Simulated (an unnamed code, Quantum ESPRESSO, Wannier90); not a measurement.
# straight Pb chain, spacing 2.90 Å: Wannier functions and conductance, part 3 of 5

Wanted: localised orbitals and the quantum conductance of this wire: straight Pb chain, spacing 2.90 Å.

Quantum ESPRESSO 7.5 and Wannier90 3.1.0; plane-wave DFT, PBE, GBRV ultrasoft pseudopotentials; cross-check by the unnamed code with PAW datasets.

So far. Step 2 (Self-consistent run): The run needed 8 iterations to bring the estimated error under 1e-07 Ry. Step 3 (Full uniform mesh without symmetry, with …): The message: “c_bands (1): too many bands are not converged”. The eigensolver gave up on the fixed potential; another solver (cg) or fewer empty bands usually gets past it.

### 7. Localisation, bands and conductance

Level of this step: maximally localised Wannier functions and ballistic conductance; plane-wave DFT, PBE, GBRV ultrasoft pseudopotentials (Wannier90).

After disentangling and localising, transport_mode = bulk builds principal layers from hoppings within dist_cutoff and counts open channels.

Contents of wan.win:

```
num_wann = 4
num_bands = 17
num_iter = 200
num_print_cycles = 20
conv_tol = 1e-8
conv_window = 5
guiding_centres = true
dis_num_iter = 1500
dis_conv_tol = 1e-8
dis_win_min = -12.6652
dis_win_max = 7.3348
dis_froz_max = -0.1652
search_shells = 120
fermi_energy = -1.6652

transport = true
transport_mode = bulk
one_dim_axis = z
dist_cutoff = 17.3
dist_cutoff_mode = one_dim
tran_win_min = -4.0
tran_win_max = 2.0
tran_energy_step = 0.02

bands_plot = true
bands_num_points = 96
begin kpoint_path
G 0.0 0.0 0.0 Z 0.0 0.0 0.5
end kpoint_path

begin projections
Pb:s;p
end projections

begin unit_cell_cart
ang
  8.0000000000 0.0000000000 0.0000000000
  0.0000000000 8.0000000000 0.0000000000
  0.0000000000 0.0000000000 2.9000000000
end unit_cell_cart

begin atoms_frac
  Pb 0.0000000000 0.0000000000 0.0000000000
end atoms_frac

mp_grid = 1 1 12
begin kpoints
  0.0 0.0 0.0000000000
  0.0 0.0 0.0833333333
  0.0 0.0 0.1666666667
  0.0 0.0 0.2500000000
  0.0 0.0 0.3333333333
  0.0 0.0 0.4166666667
  0.0 0.0 0.5000000000
  0.0 0.0 0.5833333333
  0.0 0.0 0.6666666667
  0.0 0.0 0.7500000000
  0.0 0.0 0.8333333333
  0.0 0.0 0.9166666667
end kpoints
```

On the command line:

```bash
> OMP_NUM_THREADS=1 wannier90.x wan > wan.run.log
```

What it wrote:

```text
[banner, memory and clock lines left out]
+---------------------------------------------------+
             |                                                   |
             |                   WANNIER90                       |
             |                                                   |
             +---------------------------------------------------+
             |                                                   |
             |        Welcome to the Maximally-Localized         |
             |        Generalized Wannier Functions code         |
             |                             |
             |                                                   |
             |                                                   |
             |  Wannier90 Developer Group:                       |
             |    Giovanni Pizzi    (EPFL)                       |
             |    Valerio Vitale    (Cambridge)                  |
             |    David Vanderbilt  (Rutgers University)         |
             |    Nicola Marzari    (EPFL)                       |
             |    Ivo Souza         (Universidad del Pais Vasco) |
             |    Arash A. Mostofi  (Imperial College London)    |
             |    Jonathan R. Yates (University of Oxford)       |
             |                                                   |
             |  For the full list of Wannier90 3.x authors,      |
             |  please check the code documentation and the      |
             |  README on the GitHub page of the code            |
             |                                                   |
             |                                                   |
             |                                                   |
             |  [ref] "Wannier90 as a community code:            |
             |        new features and applications",            |
             |        165902 (2020).                             |
             |            |
             |                                                   |
             |  in any publications arising from the use of      |
             |                                                   |
             |  [ref] "Maximally Localized Generalised Wannier   |
             |         Functions for Composite Energy Bands"     |
             |         N. Marzari and D. Vanderbilt              |
             |         Phys. Rev. B 56 12847 (1997)              |
             |                                                   |
             |  [ref] "Maximally Localized Wannier Functions     |
             |         for Entangled Energy Bands"               |
             |         I. Souza, N. Marzari and D. Vanderbilt    |
             |         Phys. Rev. B 65 035109 (2001)             |
             |                                                   |
             |                                                   |
             | Copyright (c) 1996-2020                           |
             |        The Wannier90 Developer Group and          |
             |        individual contributors                    |
             |                                                   |
             |      Release: 3.1.0        5th March    2020      |
             |                                                   |
             | This program is free software; you can            |
             | redistribute it and/or modify it under the terms  |
             | of the GNU General Public License as published by |
             | the Free Software Foundation; either version 2 of |
             | the License, or (at your option) any later version|
             |                                                   |
             | This program is distributed in the hope that it   |
             | will be useful, but WITHOUT ANY WARRANTY; without |
             | even the implied warranty of MERCHANTABILITY or   |
             | FITNESS FOR A PARTICULAR PURPOSE. See the GNU     |
             | General Public License for more details.          |
             |                                                   |
             | You should have received a copy of the GNU General|
             | Public License along with this program; if not,   |
             | write to the Free Software Foundation, Inc.,      |
             | 675 Mass Ave, Cambridge, MA 02139, USA.           |
             |                                                   |
             +---------------------------------------------------+
             +---------------------------------------------------+

 ******************************************************************************
 * -> Using CODATA 2006 constant values                                       *
 *    (                      *
 * -> Using Bohr value from CODATA                                            *
 ******************************************************************************

 Running in serial (with parallel executable)

                                    ------
                                    SYSTEM
                                    ------

                              Lattice Vectors (Ang)
                    a_1     8.000000   0.000000   0.000000
                    a_2     0.000000   8.000000   0.000000
                    a_3     0.000000   0.000000   2.900000

                   Unit Cell Volume:     185.60000  (Ang^3)

                        Reciprocal-Space Vectors (Ang^-1)
                    b_1     0.785398   0.000000   0.000000
                    b_2     0.000000   0.785398   0.000000
                    b_3     0.000000   0.000000   2.166616

 *----------------------------------------------------------------------------*
 |   Site       Fractional Coordinate          Cartesian Coordinate (Ang)     |
 +----------------------------------------------------------------------------+
 | Pb   1   0.00000   0.00000   0.00000   |    0.00000   0.00000   0.00000    |
 *----------------------------------------------------------------------------*
                                ------------
                                K-POINT GRID
                                ------------

             Grid size =  1 x  1 x 12      Total points =   12

 *---------------------------------- MAIN ------------------------------------*
 |  Number of Wannier Functions               :                 4             |
 |  Number of Objective Wannier Functions     :                 4             |
 |  Number of input Bloch states              :                17             |
 |  Output verbosity (1=low, 5=high)          :                 1             |
[...]
16       8.50114404       8.42133330       9.477E-03      0.01    <-- DIS
[...]
[... 166 further iterations ...]
[...]
196       8.36794150       8.36794140       1.229E-08      0.13    <-- DIS
     197       8.36794150       8.36794140       1.174E-08      0.13    <-- DIS
     198       8.36794149       8.36794140       1.121E-08      0.13    <-- DIS
     199       8.36794149       8.36794140       1.071E-08      0.13    <-- DIS
     200       8.36794148       8.36794140       1.023E-08      0.13    <-- DIS
     201       8.36794148       8.36794140       9.770E-09      0.13    <-- DIS
     202       8.36794148       8.36794140       9.332E-09      0.13    <-- DIS
     203       8.36794147       8.36794140       8.913E-09      0.13    <-- DIS

             <<<      Delta < 1.000E-08  over  3 iterations     >>>
             <<< Disentanglement convergence criteria satisfied >>>

        Final Omega_I     8.36794140 (Ang^2)

 +----------------------------------------------------------------------------+

 Writing checkpoint file wan.chk... done

 *------------------------------- WANNIERISE ---------------------------------*
 +--------------------------------------------------------------------+<-- CONV
 | Iter  Delta Spread     RMS Gradient      Spread (Ang^2)      Time  |<-- CONV
 +--------------------------------------------------------------------+<-- CONV

 Initial State
  WF centre and spread    1  (  0.000000,  0.000000,  0.000001 )     1.85558151
  WF centre and spread    2  ( -0.000000,  0.000000,  1.449994 )    14.61769220
  WF centre and spread    3  ( -0.000000,  0.000000, -0.000909 )     2.49765279
  WF centre and spread    4  ( -0.000000, -0.000000,  0.000920 )     2.47777362
  Sum of centres and spreads ( -0.000000,  0.000000,  1.450005 )    21.44870012

      0     0.214E+02     0.0000000000       21.4487001187       0.13  <-- CONV
        O_D=     10.5124032 O_OD=      2.5683555 O_TOT=     21.4487001 <-- SPRD
 Cycle:      1
  WF centre and spread    1  (  0.000000,  0.000000, -0.013615 )     1.76354876
  WF centre and spread    2  ( -0.000000,  0.000000,  1.463762 )     8.18511658
  WF centre and spread    3  (  0.000000,  0.000000, -0.000910 )     2.49764172
  WF centre and spread    4  ( -0.000000, -0.000000,  0.000919 )     2.47777677
  Sum of centres and spreads ( -0.000000,  0.000000,  1.450156 )    14.92408383

      1    -0.652E+01    11.6321601582       14.9240838296       0.13  <-- CONV
        O_D=      4.1495399 O_OD=      2.4066025 O_TOT=     14.9240838 <-- SPRD
 Delta: O_D= -0.6362863E+01 O_OD= -0.1617530E+00 O_TOT= -0.6524616E+01 <-- DLTA
 Cycle:     20
  WF centre and spread    1  ( -0.000000,  0.000000, -0.000954 )     2.15807453
  WF centre and spread    2  (  0.000000, -0.000000,  1.450155 )     2.83680957
  WF centre and spread    3  (  0.000000,  0.000000, -0.000909 )     2.49762851
  WF centre and spread    4  ( -0.000000, -0.000000,  0.000919 )     2.47778081
  Sum of centres and spreads ( -0.000000,  0.000000,  1.449211 )     9.97029342

     20    -0.176E-03     0.0413191796        9.9702934173       0.15  <-- CONV
        O_D=      0.0000553 O_OD=      1.6022968 O_TOT=      9.9702934 <-- SPRD
 Delta: O_D=  0.2658496E-04 O_OD= -0.2024256E-03 O_TOT= -0.1758406E-03 <-- DLTA
 Cycle:     40
  WF centre and spread    1  ( -0.000001,  0.000001, -0.000004 )     2.18470687
  WF centre and spread    2  (  0.000000, -0.000000,  1.449996 )     2.80949855
  WF centre and spread    3  (  0.000002,  0.000000, -0.000908 )     2.49763497
  WF centre and spread    4  ( -0.000000, -0.000001,  0.000918 )     2.47777429
  Sum of centres and spreads (  0.000001, -0.000000,  1.450002 )     9.96961468

     40    -0.545E-07     0.0008170374        9.9696146846       0.16  <-- CONV
        O_D=      0.0000000 O_OD=      1.6016733 O_TOT=      9.9696147 <-- SPRD
 Delta: O_D= -0.3568415E-07 O_OD= -0.1885910E-07 O_TOT= -0.5454325E-07 <-- DLTA

             <<<     Delta < 1.000E-08  over  5 iterations     >>>
             <<< Wannierisation convergence criteria satisfied >>>

 Final State
  WF centre and spread    1  ( -0.000003,  0.000002, -0.000002 )     2.18508191
  WF centre and spread    2  ( -0.000000, -0.000000,  1.449997 )     2.80912343
  WF centre and spread    3  (  0.000005,  0.000000, -0.000908 )     2.49763766
  WF centre and spread    4  ( -0.000000, -0.000003,  0.000918 )     2.47777159
  Sum of centres and spreads (  0.000002, -0.000001,  1.450004 )     9.96961458

         Spreads (Ang^2)       Omega I      =     8.367941399
        ================       Omega D      =     0.000000000
                               Omega OD     =     1.601673187
    Final Spread (Ang^2)       Omega Total  =     9.969614587

 Writing checkpoint file wan.chk... done

 *---------------------------------------------------------------------------*
 |                               PLOTTING                                    |
 *---------------------------------------------------------------------------*

 Translated centres
    translation centre in fractional coordinate:  0.000000  0.000000  0.000000
  WF centre     1  ( -0.000003,  0.000002, -0.000002 )
  WF centre     2  ( -0.000000, -0.000000,  1.449997 )
  WF centre     3  (  0.000005,  0.000000, -0.000908 )
  WF centre     4  ( -0.000000, -0.000003,  0.000918 )

 Calculating interpolated band-structure

 *---------------------------------------------------------------------------*
 |                              TRANSPORT                                    |
 *---------------------------------------------------------------------------*

 Calculation of Quantum Conductance and DoS: bulk mode

 Maximum imaginary part of the real-space Hamiltonian:     0.008914

     Maximum real part of the real-space Hamiltonian at each lattice point
            Lattice point R           Max |H_ij(R)|
                  -7                     0.000000
                  -6                     0.004800
                  -5                     0.032906
                  -4                     0.069487
                  -3                     0.168916
                  -2                     0.168918
                  -1                     4.358287
                   0                     5.546709
                   1                     4.358287
                   2                     0.168918
                   3                     0.168916
                   4                     0.069487
                   5                     0.032906
                   6                     0.004800
                   7                     0.000000

 Number of unit cells inside the principal layer:     6
 Number of Wannier Functions inside the principal layer:    24

 Calculating quantum conductance and density of states... done

 All done: wannier90 exiting
[key lines of the parts left out:]
|  Fermi energy (eV)                         :            -1.665             |
```

This step gave:

| Item | Value |
| --- | --- |
| lead channels at the Fermi level, one spin | 3.000 |
| total spread | 9.970 Å² |
| gauge-invariant spread | 8.368 Å² |
| largest misfit to plane-wave levels between mesh points, inside the frozen window | 0.08234 eV |

Per spin. Quantum conductance of the perfect wire, open channels against energy, zero at the Fermi level:

```csv
energy (eV),"quantum conductance of the perfect wire, open channels"
-2.400,2.8e-7
-2.200,1.000
-2.000,1
-1.800,1
-1.600,1
-1.400,1
-1.200,1
-1.020,1
-0.800,1
-0.600,3.00
-0.400,3
-0.200,3
0.000,3
0.200,3
0.400,3
0.600,3
0.800,3
1.000,3
1.200,3
1.400,3
1.600,3
1.800,3
2.000,3
```

Wannier functions:

| no. | x (Å) | y (Å) | z (Å) | spread (Å²) |
| --- | --- | --- | --- | --- |
| 1 | -3.00e-6 | 2.00e-6 | -2.00e-6 | 2.185 |
| 2 | 0 | 0 | 1.45 | 2.809 |
| 3 | 5.00e-6 | 0 | -9.08e-4 | 2.498 |
| 4 | 0 | -3.00e-6 | 9.18e-4 | 2.478 |

Electronic bands along the path, in eV, zero at the Fermi level; # counts the bands kept:

```csv
point,#1,#2,#3,#4
Γ,-9.42,-0.62,-0.62,8.16
halfway,-8.29,0.66,0.66,4.60
Z,-5.50,-2.24,2.93,2.93
```

The electronic bands as a text plot (rows in eV, shown from -8.0 to 1.5 only):

```
    1.3 |                                *****
    0.9 |                             ****    *
    0.5 |                        *****         *
    0.1 |                  ******               **
   -0.3 |          ********                       **
   -0.7 |**********                                 **
   -1.1 |                                             **
   -1.5 |                                               **
   -1.8 |                                                 ****
   -2.2 |                                                     ***
   -2.6 |
   -3.0 |
   -3.4 |
   -3.8 |
   -4.2 |
   -4.6 |
   -5.0 |
   -5.4 |                                                     ***
   -5.8 |                                                 ****
   -6.2 |                                             ****
   -6.6 |                                          ***
   -7.0 |                                       ***
   -7.4 |                                   ****
   -7.8 |                               ****
         Γ                                                      Z
```

Bands and channels are those of the Wannier model: bands that were not projected, and all outside the frozen window, are missing or only approximate.

### 8. Neighbour list from wannier90 -pp, with dis_num_iter = 10

A sensitivity test on the input.

wan_w.win, as its differences from the input of step 7:

```diff
@@ -7,3 +7,3 @@
 guiding_centres = true
-dis_num_iter = 1500
+dis_num_iter = 10
 dis_conv_tol = 1e-8
```

On the command line:

```bash
> OMP_NUM_THREADS=1 wannier90.x -pp wan_w > wan_w.pp.log
```

### 9. Overlaps and projections

The same post-processing, on the changed run.

Contents of wan_w.p2w.in:

```
&inputpp
  prefix = 'nscf'
  outdir = './out'
  seedname = 'wan_w'
  write_mmn = .true.
  write_amn = .true.
  write_unk = .false.
/
```

On the command line:

```bash
> OMP_NUM_THREADS=1 mpirun -n 4 pw2wannier90.x -in wan_w.p2w.in > wan_w.p2w.out
```

[end of part 3 of 5]

[Logs are printed without paths, hosts, clocks, repeated set-up lines and the standing remarks that a program may print on its own settings, such as how far it seeks lower states.]

[Hosts, paths, dates, database ids (printed as entryN), source tags and the programs' standing remarks are cut or masked in the printed files.]

[Maps of the electrostatic potential energy from the unnamed code leave out the sawtooth potential of an applied field or a dipole correction, so their vacuum need not be flat; planar profiles and work functions include it.]
